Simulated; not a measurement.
# I(V) of Ru(0001) / 4.0 Å vacuum / Tc(0001)

How does Ru(0001) / 4.0 Å vacuum / Tc(0001) conduct as the bias rises, and where does the voltage fall?

Calculated with an electronic-structure code; plane-wave DFT, PBEsol, PAW files; density and current solved under bias between two reservoirs (Landauer), atoms on ideal sites; PAW set dft+soft_1.

### Step 1. The structure

The cell holds 23 atoms: 12 Ru and 11 Tc. Cell: a = 2.706 Å, b = 2.706 Å, c = 64.100 Å, α = 90.0°, β = 90.0°, γ = 120.0°. It derives from Ru and Tc. Regions: left lead, 12 atoms (12 Ru); right lead, 11 atoms (11 Tc). Vacuum lies along c.

### Step 2. The bias sweep

The density is solved on a 8×8 mesh with one point along the slab's normal, since vacuum closes the cell; the transmission takes a finer 18×18 mesh, because tunnelling weighs small parts of the zone. The current is taken at 300 K, and the energy step of 0.036 eV resolves that Fermi function; the density is filled with the wider smearing of 0.1 eV, which the coarser mesh needs. The outer part of each lead acts as a reservoir. Both signs of the bias are run because the two electrodes differ.

Input file input.yaml:

```yaml
crystal:
  lattice:
    - [2.7058, 0.0, 0.0]
    - [-1.3529, 2.3432915376, 0.0]
    - [0.0, 0.0, 64.0998489387]
  atoms:
    - { symbol: Ru, position: [0.3333333333, 0.6666666667, 0.1092046255] }
    - { symbol: Ru, position: [0.6666666667, 0.3333333333, 0.1426048603] }
    - { symbol: Ru, position: [0.3333333333, 0.6666666667, 0.176005095] }
    - { symbol: Ru, position: [0.6666666667, 0.3333333333, 0.2094053297] }
    - { symbol: Ru, position: [0.3333333333, 0.6666666667, 0.2428055644] }
    - { symbol: Ru, position: [0.6666666667, 0.3333333333, 0.2762057991] }
    - { symbol: Ru, position: [0.3333333333, 0.6666666667, 0.3096060338] }
    - { symbol: Ru, position: [0.6666666667, 0.3333333333, 0.3430062686] }
    - { symbol: Ru, position: [0.3333333333, 0.6666666667, 0.3764065033] }
    - { symbol: Ru, position: [0.6666666667, 0.3333333333, 0.409806738] }
    - { symbol: Ru, position: [0.3333333333, 0.6666666667, 0.4432069727] }
    - { symbol: Ru, position: [0.6666666667, 0.3333333333, 0.4766072074] }
    - { symbol: Tc, position: [0.6666666667, 0.3333333333, 0.5390098506] }
    - { symbol: Tc, position: [0.3333333333, 0.6666666667, 0.574188403] }
    - { symbol: Tc, position: [0.6666666667, 0.3333333333, 0.6093669554] }
    - { symbol: Tc, position: [0.3333333333, 0.6666666667, 0.6445455078] }
    - { symbol: Tc, position: [0.6666666667, 0.3333333333, 0.6797240601] }
    - { symbol: Tc, position: [0.3333333333, 0.6666666667, 0.7149026125] }
    - { symbol: Tc, position: [0.6666666667, 0.3333333333, 0.7500811649] }
    - { symbol: Tc, position: [0.3333333333, 0.6666666667, 0.7852597173] }
    - { symbol: Tc, position: [0.6666666667, 0.3333333333, 0.8204382697] }
    - { symbol: Tc, position: [0.3333333333, 0.6666666667, 0.8556168221] }
    - { symbol: Tc, position: [0.6666666667, 0.3333333333, 0.8907953745] }
kpoints:
  mp_grid: { grid: [8, 8, 1] }
hamiltonian:
  xc: pbesol
  pseudopotentials: { kind: paw, paw: { Ru: "soft_1/Ru.paw" }, xc_functional: pbe }
scf:
  occupations: { method: fermi_dirac, width: 0.1 }
  max_iter: 80
output:
  current_voltage:
    leads: [[5, 7], [16, 18]]
    bias: [0.5, -0.5, 1.0, -1.0]
    kmesh: [18, 18]
    de: 0.036
    electrode_ends: [11, 12]
  write_potential: true
  write_density: true
  volumetric_format: npy
  elf: true
```

Run with:

```sh
$ dft run input.yaml --threads 4 --pin off --max-ram 15360MiB --backend cpu --events-out ev --progress --plain --runs-dir out
```

Numbers of over 12 decimals in the logs are rounded to 6 here.

Output:

```text
Engine: dft, aarch64-unknown-linux-gnu
Pseudopotentials: kind: paw
Pseudopotential: Ru, paw, valence charge 16, recommended cutoff 420 eV (normal), soft_1/Ru.paw
Pseudopotential: Tc, paw, valence charge 15, recommended cutoff 500 eV (normal), Tc.paw
Functional definition: PBEsol
  exchange = pbesol_x
  correlation = pbesol_c
Crystal: 23 atoms, lattice volume = 406.424 Å³
Basis set: ecut = 500 eV, 10133 PW (Γ)
Bands: 215, of which v1, the nominal top of the filled ones, is band 179 counted from 1 (178 counted from 0)
Symmetry: 6 space group operations
Space group: P3m1 (ITA 156), of the structure as read, at distance tolerance 7.4e-5 Å
k-points: 10 of 64 (time reversal used)
Non-local potential: Ru, projectors of the file, l = 0: 3, l = 1: 2, l = 2: 2, l = 3: 1
Non-local potential: Tc, projectors of the file, l = 0: 3, l = 1: 3, l = 2: 2, l = 3: 2
PAW form: soft (Blöchl's): semilocal exchange-correlation on the pseudo side does not see the compensation charge
PAW frozen core: Ru, regenerated for the run's functional, and the local potential with it (the file was generated under x = pbe(κ = 0.804, μ = 0.219515), c = pbe(β = 0.066725))
PAW frozen core: Tc, regenerated for the run's functional, and the local potential with it (the file was generated under x = pbe(κ = 0.804, μ = 0.219515), c = pbe(β = 0.066725))
PAW one-centre angular grid: Ru, 590 points (default); XC on 64 Gauss nodes
PAW one-centre angular grid: Tc, 590 points (default); XC on 64 Gauss nodes
Initial density: superposition of atomic densities (neutral atoms: chi_scale 0, normalization atom)
Initial wavefunctions: pseudopotential atomic-orbital guess
Functional: x = pbesol(κ = 0.804, μ = 0.123457), c = pbesol(β = 0.046)
SCF iter   1: F=—  HF=-128548.987296 eV  |F-HF|=—  |Δ(HF+E_count)|=         —  Δρ=1.74e-1  dr2=2.56e4  ethr=3.10e-3  ⟨swp⟩=6.9  Hψ=8094  notcnv=0  defer=4
preconditioner: auto → LDOS  [metal: Δε(μ)=0.022 eV  Ē_g=5.124 eV  σ=0.100 eV  W_gap=0.06  n_scr=54 (ndim 8)  ℏωp=24.2 eV  f_vac=0.174  D(μ)=24.04/eV (n_scr^D=300)  β→1.0]
SCF iter   2: F=—  HF=-128518.823920 eV  |F-HF|=—  |Δ(HF+E_count)|=    3.02e1  Δρ=1.00e-1  dr2=2.27e2  ethr=3.10e-3  ⟨swp⟩=3.5  Hψ=5835  notcnv=0  defer=28
SCF iter   3: F=—  HF=-128510.625423 eV  |F-HF|=—  |Δ(HF+E_count)|=    8.20e0  Δρ=3.39e-2  dr2=3.98e1  ethr=3.10e-3  ⟨swp⟩=3.2  Hψ=5697  notcnv=0  defer=35
SCF iter   4: F=—  HF=-128508.751102 eV  |F-HF|=—  |Δ(HF+E_count)|=    1.87e0  Δρ=5.48e-3  dr2=2.76e0  ethr=3.10e-3  ⟨swp⟩=2.4  Hψ=3983  notcnv=0  defer=29
SCF iter   5: F=—  HF=-128508.711485 eV  |F-HF|=—  |Δ(HF+E_count)|=   3.96e-2  Δρ=2.32e-3  dr2=1.04e-1  ethr=7.74e-4  ⟨swp⟩=2.1  Hψ=3427  notcnv=0  defer=29
SCF iter   6: F=—  HF=-128508.703089 eV  |F-HF|=—  |Δ(HF+E_count)|=   8.40e-3  Δρ=7.65e-4  dr2=4.91e-3  ethr=2.91e-5  ⟨swp⟩=2.2  Hψ=3069  notcnv=0  defer=29
SCF iter   7: F=—  HF=-128508.703122 eV  |F-HF|=—  |Δ(HF+E_count)|=   3.30e-5  Δρ=3.39e-4  dr2=1.65e-3  ethr=1.38e-6  ⟨swp⟩=2.6  Hψ=3300  notcnv=0  defer=29
SCF iter   8: F=—  HF=-128508.703167 eV  |F-HF|=—  |Δ(HF+E_count)|=   4.50e-5  Δρ=2.02e-4  dr2=6.30e-4  ethr=4.61e-7  ⟨swp⟩=2.0  Hψ=3015  notcnv=0  defer=29
SCF iter   9: F=—  HF=-128508.703145 eV  |F-HF|=—  |Δ(HF+E_count)|=   2.20e-5  Δρ=5.42e-5  dr2=7.60e-5  ethr=1.76e-7  ⟨swp⟩=2.2  Hψ=3018  notcnv=0  defer=29
SCF iter  10: F=—  HF=-128508.703786 eV  |F-HF|=—  |Δ(HF+E_count)|=   6.42e-4  Δρ=2.20e-5  dr2=7.67e-6  ethr=2.13e-8  ⟨swp⟩=2.5  Hψ=3225  notcnv=0  defer=29
SCF iter  11: F=—  HF=-128508.703786 eV  |F-HF|=—  |Δ(HF+E_count)|=   1.51e-8  Δρ=1.09e-5  dr2=2.76e-6  ethr=2.15e-9  ⟨swp⟩=2.6  Hψ=3547  notcnv=0  defer=29
SCF iter  12: F=—  HF=-128508.703786 eV  |F-HF|=—  |Δ(HF+E_count)|=   1.17e-7  Δρ=6.34e-6  dr2=6.37e-7  ethr=7.72e-10  ⟨swp⟩=2.2  Hψ=3074  notcnv=0  defer=29
SCF iter  13: F=-128508.703786 eV  HF=-128508.703786 eV  |F-HF|=4.14e-8  |Δ(HF+E_count)|=   4.37e-8  Δρ=2.05e-6  dr2=6.61e-8  ethr=2.80e-11  ⟨swp⟩=8.5  Hψ=7923  notcnv=0
SCF 1 converged in 13 iterations: F = -128508.703786 eV  dr2 = 6.61e-8
  greatest PAW one-centre occupation: 1.000 electrons in one spin orbital (limit 2), on the Ru atom at site 9 (counted from 0), in its partial waves of l = 0
bias +0 V, iteration  1: dr2 2.26e-1 eV, mean Fermi level 16.8929 eV
bias +0 V, iteration  2: dr2 5.55e-3 eV, mean Fermi level 16.8949 eV
bias +0 V, iteration  3: dr2 9.41e-4 eV, mean Fermi level 16.8950 eV
bias +0 V, iteration  4: dr2 9.41e-5 eV, mean Fermi level 16.8954 eV
bias +0 V, iteration  5: dr2 4.19e-6 eV, mean Fermi level 16.8955 eV
bias +0 V, iteration  6: dr2 4.18e-7 eV, mean Fermi level 16.8956 eV
bias +0 V, iteration  7: dr2 1.19e-7 eV, mean Fermi level 16.8956 eV
bias +0 V, iteration  8: dr2 3.37e-8 eV, mean Fermi level 16.8956 eV
bias +0.5 V, iteration  1: dr2 4.89e2 eV, mean Fermi level 16.9066 eV
bias +0.5 V, iteration  2: dr2 9.92e1 eV, mean Fermi level 16.8927 eV
bias +0.5 V, iteration  3: dr2 1.15e0 eV, mean Fermi level 16.8884 eV
bias +0.5 V, iteration  4: dr2 8.06e-3 eV, mean Fermi level 16.8890 eV
bias +0.5 V, iteration  5: dr2 8.12e-4 eV, mean Fermi level 16.8893 eV
bias +0.5 V, iteration  6: dr2 2.78e-4 eV, mean Fermi level 16.8891 eV
bias +0.5 V, iteration  7: dr2 3.21e-5 eV, mean Fermi level 16.8891 eV
bias +0.5 V, iteration  8: dr2 2.06e-6 eV, mean Fermi level 16.8892 eV
bias +0.5 V, iteration  9: dr2 2.50e-7 eV, mean Fermi level 16.8892 eV
bias +0.5 V, iteration 10: dr2 1.38e-8 eV, mean Fermi level 16.8892 eV
bias -0.5 V, iteration  1: dr2 1.58e0 eV, mean Fermi level 16.9025 eV
bias -0.5 V, iteration  2: dr2 1.25e-1 eV, mean Fermi level 16.9050 eV
bias -0.5 V, iteration  3: dr2 4.61e-3 eV, mean Fermi level 16.9053 eV
bias -0.5 V, iteration  4: dr2 2.11e-4 eV, mean Fermi level 16.9053 eV
bias -0.5 V, iteration  5: dr2 5.60e-5 eV, mean Fermi level 16.9051 eV
bias -0.5 V, iteration  6: dr2 5.28e-6 eV, mean Fermi level 16.9052 eV
bias -0.5 V, iteration  7: dr2 8.30e-7 eV, mean Fermi level 16.9052 eV
bias -0.5 V, iteration  8: dr2 6.03e-8 eV, mean Fermi level 16.9052 eV
bias +1 V, iteration  1: dr2 2.48e1 eV, mean Fermi level 16.9002 eV
bias +1 V, iteration  2: dr2 5.15e0 eV, mean Fermi level 16.8972 eV
bias +1 V, iteration  3: dr2 4.31e-2 eV, mean Fermi level 16.8964 eV
bias +1 V, iteration  4: dr2 1.10e-2 eV, mean Fermi level 16.8956 eV
bias +1 V, iteration  5: dr2 2.65e-3 eV, mean Fermi level 16.8953 eV
bias +1 V, iteration  6: dr2 1.14e-4 eV, mean Fermi level 16.8953 eV
bias +1 V, iteration  7: dr2 2.12e-5 eV, mean Fermi level 16.8953 eV
bias +1 V, iteration  8: dr2 2.83e-6 eV, mean Fermi level 16.8953 eV
bias +1 V, iteration  9: dr2 3.79e-7 eV, mean Fermi level 16.8953 eV
bias +1 V, iteration 10: dr2 5.71e-8 eV, mean Fermi level 16.8953 eV
bias -1 V, iteration  1: dr2 1.27e1 eV, mean Fermi level 16.9073 eV
bias -1 V, iteration  2: dr2 5.52e-1 eV, mean Fermi level 16.9108 eV
bias -1 V, iteration  3: dr2 8.38e-2 eV, mean Fermi level 16.9113 eV
bias -1 V, iteration  4: dr2 6.59e-3 eV, mean Fermi level 16.9110 eV
bias -1 V, iteration  5: dr2 2.36e-4 eV, mean Fermi level 16.9099 eV
bias -1 V, iteration  6: dr2 1.61e-4 eV, mean Fermi level 16.9102 eV
bias -1 V, iteration  7: dr2 3.17e-5 eV, mean Fermi level 16.9103 eV
bias -1 V, iteration  8: dr2 2.47e-6 eV, mean Fermi level 16.9103 eV
bias -1 V, iteration  9: dr2 7.89e-8 eV, mean Fermi level 16.9103 eV
transmission: 171 of 1702 steps passed
transmission: 341 of 1702 steps passed
[...]
transmission: 1702 of 1702 steps passed
WARN: The output density's exchange-correlation potential varies sharply where the density is thin. Do not read a vacuum level from v_tot or v_xc, or from such a field of the output density. On a cell that repeats whose density bears no net charge and no dipole along the vacuum's axis use v_es (v_loc + v_h of the components); under efield.dipole_correction with no amplitude use v_es + v_field, which holds any externa [...]
SCF converged after 13 iterations
Free energy (F): -128508.703786 eV
Harris-Foulkes:  -128508.703786 eV  (|F-HF|=4.14e-8)
Internal energy: -128507.982970 eV  (E = F + TS)
E sigma→0 (E₀):  -128508.343378 eV
Entropy (-TS):   -0.720816 eV (-31.340 meV/atom)
Fermi energy:    16.887088 eV
--- Per-component energies (eV) ---
  E_band       = -3328.425757
  E_kinetic    = 12358.199674
  E_local      = -631935.231411  (includes V_loc(G=0)·N_el)
  E_nonlocal   = 8147.876829
  E_hartree    = 309338.786621
  E_xc         = -4636.900689
  E_vxc        = -5796.654400  (∫ρ·V_xc dr)
  E_paw        = -76695.153140  (= ΣΔE_a)
  E_vpaw       = -4780.241423  (= ΣTr[D̂ρ^β])
  E_aug_tail   = 0.007531  (compensation charges beyond the density's cutoff)
  E_ewald      = 254908.896765
  E_core_change = 5.534850  (= ΣΔE_core)
  E_smearing   = -0.720816  (= −TS)
  E_closure    = 0.000000  (closes the sum)
  Σ components = -128508.703786   (vs F -128508.703786, Δ=0.00e0)
--- Band table (eV; the first three rows and the last of 10) ---
  k-point 0: bands = [... 175 lower, 15.8062, 15.8062, 15.8910, 15.8910, 15.9022, 15.9022, 15.9314, 16.2277, ... 32 higher]
  k-point 1: bands = [... 175 lower, 15.7787, 15.7803, 15.8418, 15.8855, 15.8974, 16.0075, 16.0165, 16.0624, ... 32 higher]
  k-point 2: bands = [... 175 lower, 16.2630, 16.3055, 16.3102, 16.4105, 16.5096, 16.5155, 16.5174, 16.5536, ... 32 higher]
  k-point 9: bands = [... 175 lower, 16.8498, 17.0843, 17.3517, 17.4842, 17.5190, 17.5630, 17.8192, 17.8546, ... 32 higher]
--- Current–voltage curve ---
  leads      : [5, 7] from 7.00 to 30.55 and [16, 18] from 34.55 to 57.10 Å, reservoirs outside 21.99 and 42.75
  electrodes : end at 30.55 and 34.55 Å
  density    : 340 bands, filled at a thermal energy of 1.000e-1 eV; current at 300 K
  bias (V)   current (A)   every other point   every other energy   edges, levels   drop (V)   electrons moved   misfit (meV)   iterations
        +0      0.0000e0            0.0000e0             0.0000e0        0.0000e0     +0.000            0.00e0           61.7   8
      +0.5     8.2861e-6           8.4515e-6            8.2360e-6       1.1522e-8     +0.379           1.49e-3           71.2   10
      -0.5    -7.4314e-6          -5.5954e-6           -7.4313e-6       6.7234e-8     -0.417          -4.42e-3           75.6   8
        +1     1.8933e-5           1.9507e-5            1.8911e-5       5.6751e-7     +0.722           1.73e-3           99.4   10
        -1    -1.3498e-5          -1.2113e-5           -1.3483e-5       9.1509e-7     -0.832          -9.49e-3           98.1   9
  At 0 V the conductance is 1.9887e-5 S, 3.1364e14 S/m².
```

Run time: 25 min. Hardware: 4 threads of Arm Neoverse V1, shared host; peak memory 4.6 GiB; 83 min of CPU time.

In the SCF lines HF is the Harris–Foulkes energy and dr2 the Hartree energy of the density residual, in eV; the loop may stop once dr2 is under the threshold and the program's other checks hold. Hψ counts applications of the Hamiltonian.

This step gave:

| Quantity | Value |
| --- | --- |
| free energy | -128508.7038 eV |
| energy at zero smearing | -128508.3434 eV |
| Fermi energy | 16.89 eV |
| conductance at 0 V | 3.14e14 S/m² |
| conductance at 0 V per cell | 0.2567 G₀ |
| current at 0.5 V | 8.29e-6 A |
| voltage drop at 0.5 V | 0.3790 V |
| current at -0.5 V | -7.43e-6 A |
| voltage drop at -0.5 V | -0.4168 V |
| current at 1 V | 1.89e-5 A |
| voltage drop at 1 V | 0.7215 V |
| current at -1 V | -1.35e-5 A |
| voltage drop at -1 V | -0.8321 V |
| cell area | 6.340 Å² |
| I/V at the lowest positive bias, per cell | 0.2139 G₀ |

Cell area 6.340 Å². Table of current through one cell, I by bias:

| bias (V) | current through one cell, I (μA) |
| --- | --- |
| -1.000 | -13.5 |
| -0.500 | -7.43 |
| 0.000 | 0 |
| 0.500 | 8.29 |
| 1.000 | 18.9 |

Curves for up to five of the biases; the window between the two Fermi levels is ±V/2. The transmission per spin, zone mean by energy, zero at the mean Fermi level; read off at these points:

| energy (eV) | 0 V | 0.5 V | -0.5 V | 1 V | -1 V |
| --- | --- | --- | --- | --- | --- |
| -0.792 | - | - | - | 0.152 | 0.220 |
| -0.720 | - | - | - | 0.172 | 0.215 |
| -0.648 | - | - | - | 0.150 | 0.214 |
| -0.612 | - | - | - | 0.189 | 0.209 |
| -0.540 | - | 0.146 | 0.182 | 0.162 | 0.157 |
| -0.468 | - | 0.156 | 0.174 | 0.184 | 0.142 |
| -0.396 | - | 0.206 | 0.166 | 0.175 | 0.173 |
| -0.360 | - | 0.185 | 0.163 | 0.217 | 0.189 |
| -0.288 | 0.126 | 0.167 | 0.185 | 0.272 | 0.192 |
| -0.216 | 0.164 | 0.221 | 0.179 | 0.253 | 0.181 |
| -0.144 | 0.210 | 0.212 | 0.130 | 0.235 | 0.153 |
| -0.108 | 0.236 | 0.194 | 0.137 | 0.269 | 0.147 |
| -0.036 | 0.256 | 0.196 | 0.145 | 0.252 | 0.134 |
| 0.000 | 0.261 | 0.189 | 0.180 | 0.218 | 0.138 |
| 0.036 | 0.271 | 0.216 | 0.209 | 0.210 | 0.176 |
| 0.108 | 0.263 | 0.215 | 0.209 | 0.229 | 0.157 |
| 0.144 | 0.236 | 0.247 | 0.224 | 0.278 | 0.139 |
| 0.216 | 0.202 | 0.212 | 0.283 | 0.245 | 0.227 |
| 0.288 | 0.220 | 0.222 | 0.301 | 0.255 | 0.182 |
| 0.360 | - | 0.230 | 0.254 | 0.256 | 0.205 |
| 0.396 | - | 0.229 | 0.236 | 0.293 | 0.236 |
| 0.468 | - | 0.267 | 0.247 | 0.245 | 0.241 |
| 0.540 | - | 0.284 | 0.200 | 0.226 | 0.232 |
| 0.612 | - | - | - | 0.295 | 0.242 |
| 0.648 | - | - | - | 0.275 | 0.260 |
| 0.720 | - | - | - | 0.295 | 0.224 |
| 0.792 | - | - | - | 0.245 | 0.211 |

The open channels of the leads at 0 V, zone mean by energy, zero at the Fermi level:

| energy (eV) | channels left | channels right |
| --- | --- | --- |
| -0.288 | 1.34 | 1.5 |
| -0.252 | 1.30 | 1.57 |
| -0.216 | 1.38 | 1.54 |
| -0.180 | 1.41 | 1.59 |
| -0.144 | 1.45 | 1.52 |
| -0.108 | 1.49 | 1.48 |
| -0.072 | 1.45 | 1.43 |
| -0.036 | 1.43 | 1.52 |
| 0.000 | 1.43 | 1.56 |
| 0.036 | 1.41 | 1.61 |
| 0.072 | 1.41 | 1.63 |
| 0.108 | 1.41 | 1.63 |
| 0.144 | 1.40 | 1.51 |
| 0.180 | 1.28 | 1.41 |
| 0.216 | 1.28 | 1.52 |
| 0.252 | 1.30 | 1.54 |
| 0.288 | 1.30 | 1.54 |

The Hartree potential energy less that at 0 V, planar mean by z:

| z (Å) | 0.5 V (eV) | -0.5 V (eV) | 1 V (eV) | -1 V (eV) |
| --- | --- | --- | --- | --- |
| 0 | -0.00908 | 0.0112 | -0.0052 | 0.0176 |
| 5 | 0.227 | -0.223 | 0.466 | -0.448 |
| 10 | 0.241 | -0.239 | 0.495 | -0.483 |
| 15 | 0.223 | -0.228 | 0.456 | -0.462 |
| 20 | 0.197 | -0.215 | 0.384 | -0.436 |
| 25 | 0.170 | -0.197 | 0.302 | -0.399 |
| 30 | 0.166 | -0.186 | 0.300 | -0.371 |
| 35 | -0.150 | 0.185 | -0.276 | 0.381 |
| 40 | -0.198 | 0.210 | -0.389 | 0.406 |
| 45 | -0.219 | 0.224 | -0.427 | 0.441 |
| 50 | -0.247 | 0.252 | -0.482 | 0.498 |
| 55 | -0.257 | 0.260 | -0.500 | 0.515 |
| 60 | -0.207 | 0.209 | -0.399 | 0.411 |

Electrostatic potential energy in the ca plane at fractional y = 0.333, with atoms of Ru and Tc within 0.2 Å of it. With pseudopotentials it is smooth inside the atoms' cores, unlike the true potential.

Ten even steps from '0' (-92 eV) to '9' (21 eV), each cell a mean:
```
99985458999899975468999999744799998999744689
99962126999999841148999998300389999998500279
99851016999999841037999997200289999998400179
99963137999999852248999998400489999998510379
89986568998899986579999999766899988999865799
78999899987789998899999999988999877899988999
78999999987679999999999999999999877899999999
89998889997789998899999999988999887899988899
```
Columns run along c (16.0 Å, from fractional 0.38 to 0.63 of the cell; values clipped at the 3rd and 97th percentile), rows up along a (2.7 Å). Atoms in or near the plane, at fractional coordinates: Ru at (0.41, 0.67), Ru at (0.48, 0.67), Tc at (0.54, 0.67), Tc at (0.61, 0.67).

(Part 1 of 2 ends here.)

[Logs are printed without paths, hosts, clocks, repeated set-up lines and the standing remarks that a program may print on its own settings, such as how far it seeks lower states.]

[Hosts, paths, dates, database ids (printed as entryN), source tags and the programs' standing remarks are cut or masked in the printed files.]
